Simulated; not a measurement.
# The MXene Ti3C2: bands and core levels, part 2 of 4

Aim: core-level components, unfolded bands and work function of the MXene Ti3C2.

DFT, PBE, plane-wave PAW, default files, scalar-relativistic.

So far, work function, upper face (eV): step 2 (relaxing the atoms) 4.44.

## Step 3: Layer-resolved bands, DOS and potential

The main run: bands along the zone's path, each state's share in the top and middle regions, the DOS and the planar potential.

Input file input.yaml:

```yaml
crystal:
  lattice:
    - [3.0983265361, 0.0, 0.0]
    - [-1.549163268, 2.6832294894, 0.0]
    - [0.0, 0.0, 19.8]
  atoms:
    - { symbol: Ti, position: [0.3333333333, 0.6666666667, 0.6169473499] }
    - { symbol: C, position: [0.0, 0.0, 0.5664725885] }
    - { symbol: Ti, position: [0.6666666667, 0.3333333333, 0.5] }
    - { symbol: C, position: [0.3333333333, 0.6666666667, 0.4335274115] }
    - { symbol: Ti, position: [0.0, 0.0, 0.3830526501] }
kpoints:
  mp_grid: { grid: [18, 18, 1] }
scf:
  occupations: { method: fermi_dirac, width: 0.05 }
  n_extra_bands: 8
hamiltonian:
  xc: pbe
  pseudopotentials: { kind: paw }
output:
  forces: true
  write_potential: true
  volumetric_format: []
  efg: { contact_densities: true }
  dos:
    projected: true
    de: 0.05
    e_range: [-30, 12]
    method: { smearing: { sigma: 0.15, scheme: gaussian } }
  eigenstates:
    kpoints:
      - [0.33333333, 0.33333333, 0.0]
      - [0.31666667, 0.31666667, 0.0]
      - [0.3, 0.3, 0.0]
      - [0.28333333, 0.28333333, 0.0]
      - [0.26666667, 0.26666667, 0.0]
      - [0.25, 0.25, 0.0]
      # [... 40 more points ...]
      - [0.36666667, 0.26666667, 0.0]
      - [0.35, 0.3, 0.0]
    e_range: [-8.0, 4.0]
    unfold:
      supercell_matrix: [[1, 0, 0], [0, 1, 0], [0, 0, 1]]
      layers:
        axis: 3
        edges: [0.176768, 0.424242, 0.469697, 0.530303, 0.575758, 0.823232]
```

Command:

```bash
$ dft run input.yaml --threads 4 --pin off --max-ram 6144MiB --backend cpu --events-out ev --progress --plain --runs-dir out
```

Numbers of over 12 decimals in the logs are rounded to 6 here.

Output:

```text
[...]
Crystal: 5 atoms, lattice volume = 164.608 Å³
Basis set: ecut = 420 eV, 3187 PW (Γ), exchange–correlation on 48×48×270 points (8 copies of the dense FFT grid, shifted against one another)
Bands: 30, of which v1, the nominal top of the filled ones, is band 22 counted from 1 (21 counted from 0)
Symmetry: 12 space group operations
[...]
k-points: 37 of 324
[...]
SCF iter   1: F=—  HF=-8002.864353 eV  |F-HF|=—  |Δ(HF+E_count)|=         —  Δρ=3.47e-3  dr2=7.51e-2  ethr=1.77e-3  ⟨swp⟩=6.8  Hψ=5232  notcnv=0
[...]
SCF iter   9: F=-8002.862549 eV  HF=-8002.862549 eV  |F-HF|=6.45e-9  |Δ(HF+E_count)|=   2.39e-7  Δρ=3.06e-6  dr2=1.60e-8  ethr=2.27e-10  ⟨swp⟩=15.2  Hψ=8740  notcnv=0
SCF 1 converged in 9 iterations: F = -8002.862549 eV  dr2 = 1.60e-8
[...]
NSCF: frozen V_eff on 48 k-points
[...]
SCF converged after 9 iterations
Free energy (F): -8002.862549 eV
[...]
Internal energy: -8002.817341 eV  (E = F + TS)
E sigma→0 (E₀):  -8002.839945 eV
Entropy (-TS):   -0.045207 eV (-9.041 meV/atom)
Fermi energy:    2.453119 eV
[...]
--- Forces (eV/Å), atoms counted from 1 ---
  atom   1  Ti    -0.00000000     0.00000000     0.00309311
  atom   2  C      0.00000000     0.00000000    -0.00452954
  atom   3  Ti     0.00000000    -0.00000000     0.00000000
  atom   4  C     -0.00000000    -0.00000000     0.00452954
  atom   5  Ti     0.00000000    -0.00000000    -0.00309311
  max |Σ_I F_I| component: 5.55e-17 eV/Å
--- PAW observables at the nuclei: V_zz in 10²¹ V/m², potentials from the cell's mean, atoms counted from 1 ---
  atom   1  Ti V_zz =    +6.462260   η = 0.0000   by run symmetry: allowed
            electrostatic potential = -2519.992534 V   contact ρ = 56787.486797 e/Å³
  atom   2  C  V_zz =    +0.489441   η = 0.0000   by run symmetry: allowed
            electrostatic potential = -409.496839 V   contact ρ = 869.817389 e/Å³
  atom   3  Ti V_zz =    -0.683216   η = 0.0000   by run symmetry: allowed
            electrostatic potential = -2520.242553 V   contact ρ = 56785.167939 e/Å³
  atom   4  C  V_zz =    +0.489441   η = 0.0000   by run symmetry: allowed
            electrostatic potential = -409.496839 V   contact ρ = 869.817389 e/Å³
  atom   5  Ti V_zz =    +6.462260   η = 0.0000   by run symmetry: allowed
            electrostatic potential = -2519.992534 V   contact ρ = 56787.486797 e/Å³
--- Band table (eV; the first three rows and the last of 37) ---
  k-point 0: bands = [... 18 lower, 0.4608, 0.4608, 1.8583, 2.0264, 2.8905, 2.8905, 3.1043, 3.9964, ... 4 higher]
  k-point 1: bands = [... 18 lower, 0.3197, 0.4555, 1.8925, 2.0446, 2.8429, 2.9288, 3.1097, 3.8620, ... 4 higher]
  k-point 2: bands = [... 18 lower, -0.0292, 0.4374, 1.9473, 2.0907, 2.6797, 3.0413, 3.1579, 3.6652, ... 4 higher]
  k-point 36: bands = [... 18 lower, -0.3055, -0.3055, 2.2733, 2.3930, 2.9510, 2.9510, 4.1027, 4.1027, ... 4 higher]
```

Wall time 6 s (4 threads of Arm Neoverse V2, shared host); peak memory 0.59 GiB; 21 s of CPU time.

In the SCF lines HF is the Harris–Foulkes energy and dr2 the Hartree energy of the density residual, in eV; the loop may stop once dr2 is under the threshold and the program's other checks hold. Hψ counts applications of the Hamiltonian.

This step gave:

| Property | Result |
| --- | --- |
| free energy | -8002.8625 eV |
| energy at zero smearing | -8002.8399 eV |
| smearing term TS | 0.04521 eV |
| Fermi energy | 2.453 eV |
| zero of energy | Fermi level |
| share of occupied states in no projected shell | 0.0129 of the occupied states in the window |
| DOS at the Fermi level | 5.496 states/eV/cell |
| work function, upper face | 4.426 eV |
| work function, lower face | 4.426 eV |

A(k,E), total over k along the path and E. Zero: Fermi level.

Ten even steps from '_' (0.03 eV⁻¹) to '@' (5.02 eV⁻¹), each cell a mean:
```
++====++++==++####**##@@@@@@##++++++**##++==------==--====++
......::::--==++****++==--==++++**####==::........::--::....
==========--::--==++************++--................::--====
====------==++++==++++++++++++==--::..::::--==++++++========
++++++==--====++**++==------====++++++++==--::....::::--++++
....::--------------================--....________..::::....
__________....____..................::::....____..::..______
____________________............__......::--::::::..________
______________....::--==++==----::::::::----====::..________
..........::--========--::--==----------::::::::--::........
++++++++++****++++**++======++**++++++++++++++****####++++++
--==**##**--::::------++**++==------::::--========++****==--
##**==----------::--::......::::::--==--::::......::::==**##
::::::::--====--::..__________....::------::::::::::::::::::
::::::::----::::..________________::::::....__________..::::
..........____..::..__________..::......::..______..::::....
__________________..::......::::..________..::::::::..______
______________________........______________________________
____________________________________________________________
____________________________________________________________
____________________________________________________________
____________________________________________________________
```
Columns: k along the path (Å⁻¹) from 0 to 3.20; rows upwards: E (eV) from -7.7 to 1.71.

A(k,E), top over k along the path and E. Zero: Fermi level.

Ten even steps from '_' (0.01 eV⁻¹) to '@' (1.72 eV⁻¹), each cell a mean:
```
**++++****++**%%%%####@@@@@@##**++****%%**++==========++++**
::::::::--==++++****++------==++**%%%%==--::......::----::::
++++++++++==------============++++--::........::::::::--==++
**++==--==++****======----------::::::::--++**####****++++**
##****========++**++====--====++++++******==::::::::--==**##
..::::------------==++++****++======--::....______..::--::..
________....____....................::::..________::..______
____________________..........________....::........________
________________..::::======--::::::::::::::::::..__________
............::------==--::::----::::::::........::..........
======--==============------==++==------------==============
::::--====::..::::::::--==--::::::::....::--------------::::
----::....::::::::::....__....::..::::::::............::----
..........::::::..______________....::::::..................
..........::::::__________________..::..________________....
______________......__________......__......________....____
__________________..............__________..........________
______________________......________________________________
____________________________________________________________
____________________________________________________________
____________________________________________________________
____________________________________________________________
```
Columns: k along the path (Å⁻¹) from 0 to 3.20; rows upwards: E (eV) from -7.7 to 1.71.

A(k,E), middle over k along the path and E. Zero: Fermi level.

Values in eV⁻¹, 12 rows by 16 columns, each cell a mean:
```
0.11 0.12 0.21 0.36 0.57 0.66 0.79 0.72 0.55 0.49 0.33 0.14 0.10 0.16 0.14 0.11
0.27 0.25 0.23 0.24 0.48 0.92 1.11 1.04 0.68 0.24 0.08 0.05 0.04 0.06 0.15 0.26
0.11 0.21 0.32 0.46 0.53 0.36 0.25 0.29 0.47 0.35 0.14 0.06 0.04 0.05 0.15 0.11
0.04 0.06 0.13 0.16 0.11 0.09 0.08 0.08 0.12 0.29 0.33 0.16 0.11 0.22 0.12 0.04
0.06 0.06 0.06 0.07 0.09 0.09 0.07 0.08 0.10 0.12 0.20 0.35 0.39 0.15 0.06 0.06
0.42 0.39 0.35 0.34 0.29 0.26 0.24 0.25 0.27 0.28 0.32 0.38 0.43 0.51 0.45 0.42
0.48 0.48 0.44 0.25 0.22 0.29 0.33 0.31 0.25 0.21 0.30 0.35 0.33 0.35 0.46 0.48
0.25 0.23 0.29 0.38 0.20 0.07 0.04 0.05 0.13 0.28 0.23 0.13 0.10 0.11 0.15 0.24
0.07 0.10 0.08 0.10 0.24 0.16 0.07 0.10 0.23 0.20 0.15 0.14 0.09 0.12 0.13 0.08
0.02 0.02 0.02 0.02 0.04 0.16 0.24 0.21 0.08 0.03 0.02 0.06 0.10 0.07 0.03 0.02
0.01 0.01 0.01 0.01 0.01 0.02 0.03 0.02 0.02 0.01 0.01 0.01 0.01 0.01 0.01 0.01
0.01 0.01 0.01 0.01 0.01 0.01 0.01 0.01 0.01 0.01 0.01 0.01 0.01 0.01 0.01 0.01
```
Columns: k along the path (Å⁻¹) from 0 to 3.20; rows upwards: E (eV) from -7.7 to 1.71.

Peaks of A(k,E) at the labelled points: for each region the eleven nearest the zero at most, each over 6 % of that point's highest, less those above the energy where the solved bands run out; weight and spread sum the levels within three half widths or 0.3 eV, so near peaks share levels. Peaks of the spectral function, the first 40 of 49 rows:

| point | weight on | E (eV) | A (1/eV) | weight near the peak | rms spread of levels (eV) |
| --- | --- | --- | --- | --- | --- |
| K | total | -4.58 | 1.86 | 1 | 0 |
| K | total | -3.68 | 4.134 | 3 | 0.111 |
| K | total | -2.76 | 3.495 | 2 | 0 |
| K | total | -0.1 | 3.329 | 4 | 0.312 |
| K | total | 0.5 | 3.652 | 3 | 0.263 |
| K | total | 1.64 | 3.486 | 2 | 0 |
| K | top | -4.58 | 0.379 | 0.208 | 0 |
| K | top | -3.52 | 0.637 | 0.466 | 0.117 |
| K | top | -2.76 | 0.897 | 0.523 | 0 |
| K | top | -0.1 | 1.537 | 1.736 | 0.31 |
| K | top | 0.5 | 1.453 | 1.275 | 0.271 |
| K | top | 1.64 | 1.483 | 0.88 | 0 |
| K | middle | -4.56 | 0.16 | 0.066 | 0 |
| K | middle | -3.7 | 0.871 | 0.545 | 0.06 |
| K | middle | -2.76 | 0.777 | 0.46 | 0 |
| K | middle | 0.5 | 0.477 | 0.281 | 0.029 |
| Γ | total | -5.62 | 1.641 | 1 | 0 |
| Γ | total | -3.06 | 4.822 | 3 | 0.032 |
| Γ | total | -2 | 3.454 | 2 | 0 |
| Γ | total | -0.5 | 3.034 | 2 | 0.084 |
| Γ | total | 0.46 | 4.345 | 3 | 0.101 |
| Γ | total | 1.56 | 6.449 | 4 | 0.028 |
| Γ | top | -5.62 | 0.452 | 0.275 | 0 |
| Γ | top | -3.06 | 1.143 | 0.704 | 0.033 |
| Γ | top | -2 | 1.124 | 0.658 | 0 |
| Γ | top | -0.5 | 1.351 | 0.936 | 0.084 |
| Γ | top | 0.46 | 0.986 | 0.62 | 0.097 |
| Γ | top | 1.56 | 2.218 | 1.383 | 0.026 |
| Γ | middle | -5.64 | 0.452 | 0.28 | 0 |
| Γ | middle | -3.06 | 0.798 | 0.501 | 0.025 |
| Γ | middle | 0.46 | 1.679 | 1.223 | 0.1 |
| Γ | middle | 1.6 | 1.4 | 0.838 | 0.005 |
| M | total | -5.42 | 1.674 | 1 | 0 |
| M | total | -4.02 | 1.826 | 1 | 0 |
| M | total | -2.96 | 4.945 | 3 | 0.01 |
| M | total | -1.92 | 2.363 | 2 | 0.151 |
| M | total | -1.7 | 2.314 | 2 | 0.151 |
| M | total | 0.24 | 3.347 | 2 | 0.001 |
| M | total | 1.58 | 2.224 | 2 | 0.236 |
| M | top | -5.42 | 0.308 | 0.181 | 0 |

The DOS has structure finer than the step of the table below, so its rows give means over 0.5 eV, whole bins alone (the curve runs from -13.7 to 2.27 eV). Peaks (eV: height): total -3.92: 5.56, -2.83: 10.6, -0.12: 5.61, 1.68: 7.74; Ti 3d -10.03: 0.995, -2.83: 4.68, -0.12: 4.21, 1.68: 6.74; C 2p -4.72: 1.25, -3.92: 3.23, -2.83: 5.54; C 2s -10.03: 2.92; Ti 4s -10.32: 0.537, -4.72: 0.339, -3.92: 0.613, -0.12: 0.863.

* holds the states left over by the projection beside any projected weight of its own. The DOS by E, zero at the Fermi level; means over each step; values in states/eV/cell:

| E (eV) | total | Ti 3d | C 2p | C 2s | Ti 4s | Ti 4p* |
| --- | --- | --- | --- | --- | --- | --- |
| -12.5 | 8.7e-5 | 0 | 0 | 3.5e-5 | 5.0e-5 | 1.1e-6 |
| -12.0 | 0.156 | 0.00129 | 0.00123 | 0.0636 | 0.0875 | 0.00270 |
| -11.5 | 0.498 | 0.0117 | 0.00691 | 0.218 | 0.249 | 0.0116 |
| -11.0 | 0.627 | 0.0372 | 0.0133 | 0.315 | 0.243 | 0.0187 |
| -10.5 | 1.93 | 0.256 | 0.0290 | 1.17 | 0.417 | 0.0575 |
| -10.0 | 4.05 | 0.871 | 0.0282 | 2.71 | 0.329 | 0.112 |
| -9.5 | 0.738 | 0.147 | 0.00282 | 0.539 | 0.0253 | 0.0237 |
| -9.0 | 4.7e-5 | 8.2e-6 | 0 | 3.6e-5 | 1.4e-6 | 1.6e-6 |
| -8.5 | 0 | 0 | 0 | 0 | 0 | 0 |
| -8.0 | 0 | 0 | 0 | 0 | 0 | 0 |
| -7.5 | 0 | 0 | 0 | 0 | 0 | 0 |
| -7.0 | 0 | 0 | 0 | 0 | 0 | 0 |
| -6.5 | 0 | 0 | 0 | 0 | 0 | 0 |
| -6.0 | 0.00780 | 0.00241 | 0.00352 | 2.8e-5 | 0.00182 | 2.9e-5 |
| -5.5 | 0.633 | 0.196 | 0.301 | 0.00403 | 0.125 | 0.00606 |
| -5.0 | 1.80 | 0.577 | 0.888 | 0.0262 | 0.285 | 0.0242 |
| -4.5 | 1.57 | 0.515 | 0.796 | 0.0343 | 0.202 | 0.0232 |
| -4.0 | 3.54 | 0.970 | 2.04 | 0.0328 | 0.389 | 0.108 |
| -3.5 | 3.07 | 1.11 | 1.60 | 0.0495 | 0.220 | 0.0782 |
| -3.0 | 7.56 | 3.26 | 3.99 | 0.0424 | 0.109 | 0.153 |
| -2.5 | 4.25 | 1.90 | 2.17 | 0.0385 | 0.0550 | 0.0870 |
| -2.0 | 1.59 | 0.759 | 0.799 | 0.00197 | 0.00412 | 0.0216 |
| -1.5 | 0.538 | 0.482 | 0.0428 | 0.00132 | 0.00135 | 0.0108 |
| -1.0 | 1.24 | 1.11 | 0.0733 | 0.00532 | 0.0262 | 0.0259 |
| -0.5 | 3.46 | 2.57 | 0.0849 | 0.0543 | 0.609 | 0.138 |
| 0.0 | 5.28 | 3.95 | 0.161 | 0.0863 | 0.718 | 0.366 |
| 0.5 | 3.27 | 2.79 | 0.123 | 0.0239 | 0.199 | 0.141 |
| 1.0 | 3.13 | 2.75 | 0.143 | 0.0113 | 0.151 | 0.0703 |
| 1.5 | 6.42 | 5.58 | 0.372 | 0.0397 | 0.286 | 0.147 |
| 2.0 | 5.05 | 4.51 | 0.226 | 0.0313 | 0.176 | 0.113 |

This run's widths, added to any smearing of the DOS itself: Gaussian 0.15 eV, Lorentzian 0.05 eV plus 0.08 an eV of depth. Table of intensity by binding energy, zero at the Fermi level; values in % of the maximum within 13 eV:

| binding energy (eV) | 21.2 eV | 100 eV | 150 eV | 1486.7 eV | 9251.7 eV |
| --- | --- | --- | --- | --- | --- |
| -1.0 | 0.780 | 1.01 | 1.01 | 1.06 | 0.910 |
| -0.5 | 1.43 | 2.06 | 2.05 | 2.08 | 1.87 |
| 0.0 | 32.6 | 57.5 | 57.4 | 57.7 | 56.6 |
| 0.5 | 36.5 | 63.9 | 64.2 | 69.1 | 76.2 |
| 1.0 | 18.1 | 29.4 | 29.3 | 21.3 | 7.13 |
| 1.5 | 11.5 | 16.2 | 16.1 | 11.5 | 3.16 |
| 2.0 | 27.1 | 27.6 | 26.7 | 18.2 | 4.61 |
| 2.5 | 57.6 | 56.5 | 54.7 | 39.4 | 13.2 |
| 3.0 | 88.2 | 83.7 | 81.0 | 58.7 | 21.4 |
| 3.5 | 43.8 | 39.5 | 38.3 | 35.6 | 29.9 |
| 4.0 | 39.6 | 32.1 | 30.9 | 34.3 | 40.4 |
| 4.5 | 22.2 | 19.4 | 18.9 | 22.3 | 27.3 |
| 5.0 | 19.0 | 16.9 | 16.5 | 21.1 | 28.5 |
| 5.5 | 8.92 | 8.06 | 7.89 | 10.9 | 15.4 |
| 6.0 | 2.95 | 2.85 | 2.84 | 4.32 | 5.32 |
| 6.5 | 1.59 | 1.71 | 1.75 | 3.18 | 3.47 |
| 7.0 | 1.15 | 1.42 | 1.49 | 3.27 | 3.36 |
| 7.5 | 0.999 | 1.45 | 1.56 | 4.01 | 3.98 |
| 8.0 | 1.04 | 1.77 | 1.96 | 5.63 | 5.46 |
| 8.5 | 1.34 | 2.64 | 2.98 | 9.20 | 8.70 |
| 9.0 | 2.34 | 5.11 | 5.83 | 18.6 | 17.1 |
| 9.5 | 5.80 | 13.3 | 15.3 | 49.2 | 43.9 |
| 10.0 | 10.2 | 23.7 | 27.3 | 89.5 | 83.1 |
| 10.5 | 7.08 | 16.6 | 19.3 | 68.9 | 72.3 |
| 11.0 | 3.27 | 8.23 | 9.65 | 38.5 | 46.3 |
| 11.5 | - | 4.57 | 5.42 | 23.9 | 32.0 |
| 12.0 | - | 2.56 | 3.03 | 13.6 | 18.5 |
| 12.5 | - | 1.45 | 1.69 | 7.00 | 9.05 |
| 13.0 | - | 0.938 | 1.09 | 4.19 | 5.14 |
| 13.5 | - | 0.671 | 0.772 | 2.84 | 3.37 |

Maxima picked by a test of local sharpness, so broad peaks and shoulders can be missing; peaks within 0.45 eV of a curve's cut are left out. Valence peaks, by row:

| photon energy (eV) | binding energy (eV) | height (% of the maximum within 13 eV) | main shell | its share (%) |
| --- | --- | --- | --- | --- |
| 21.2 | 10.05 | 10.32 | Ti 3d | 54.22 |
| 21.2 | 4.65 | 23.13 | C 2p | 61.73 |
| 21.2 | 3.85 | 43.58 | C 2p | 64.95 |
| 21.2 | 2.85 | 100 | C 2p | 56.08 |
| 21.2 | 0.15 | 56.52 | Ti 3d | 94.46 |
| 100 | 10.05 | 23.93 | C 2s | 56.11 |
| 100 | 4.65 | 20.47 | Ti 3d | 75.79 |
| 100 | 2.85 | 95.8 | Ti 3d | 82 |
| 100 | 0.15 | 100 | Ti 3d | 97.43 |
| 150 | 10.05 | 27.53 | C 2s | 61.25 |
| 150 | 4.7 | 19.92 | Ti 3d | 77.82 |
| 150 | 2.85 | 92.82 | Ti 3d | 84.6 |
| 150 | 0.15 | 100 | Ti 3d | 96.78 |
| 1487 | 10.05 | 90.64 | C 2s | 81.78 |
| 1487 | 4.7 | 24.2 | Ti 3d | 41.17 |
| 1487 | 3.85 | 37.8 | Ti 3d | 45.86 |
| 1487 | 2.85 | 65.9 | Ti 3d | 76.78 |
| 1487 | 0.2 | 100 | Ti 3d | 61.48 |
| 9252 | 10.15 | 85.98 | C 2s | 65.77 |
| 9252 | 4.75 | 31.07 | Ti 4s | 90.04 |
| 9252 | 3.9 | 43.13 | Ti 4s | 89.64 |
| 9252 | 0.2 | 100 | Ti 4s | 90.33 |

From the Fermi level. Table of planar mean, electrostatic potential by z:

| z (Å) | planar mean, electrostatic potential (eV) |
| --- | --- |
| 0 | 4.43 |
| 1 | 4.43 |
| 2 | 4.43 |
| 3 | 4.42 |
| 4 | 4.40 |
| 5 | 4.19 |
| 6 | 2.63 |
| 7 | -6.66 |
| 8 | -10.6 |
| 9 | -6.27 |
| 10 | -10.9 |
| 11 | -8.03 |
| 12 | -11.0 |
| 13 | -3.59 |
| 14 | 3.19 |
| 15 | 4.27 |
| 16 | 4.41 |
| 17 | 4.42 |
| 18 | 4.43 |
| 19 | 4.43 |

(Continued in part 3 of 4.)

[Logs are printed without paths, hosts, clocks, repeated set-up lines and the standing remarks that a program may print on its own settings, such as how far it seeks lower states.]

[Hosts, paths, dates, database ids (printed as entryN), source tags and the programs' standing remarks are cut or masked in the printed files.]

[Maps of the electrostatic potential energy from the program leave out the sawtooth potential of an applied field or a dipole correction, so their vacuum need not be flat; work functions include it.]
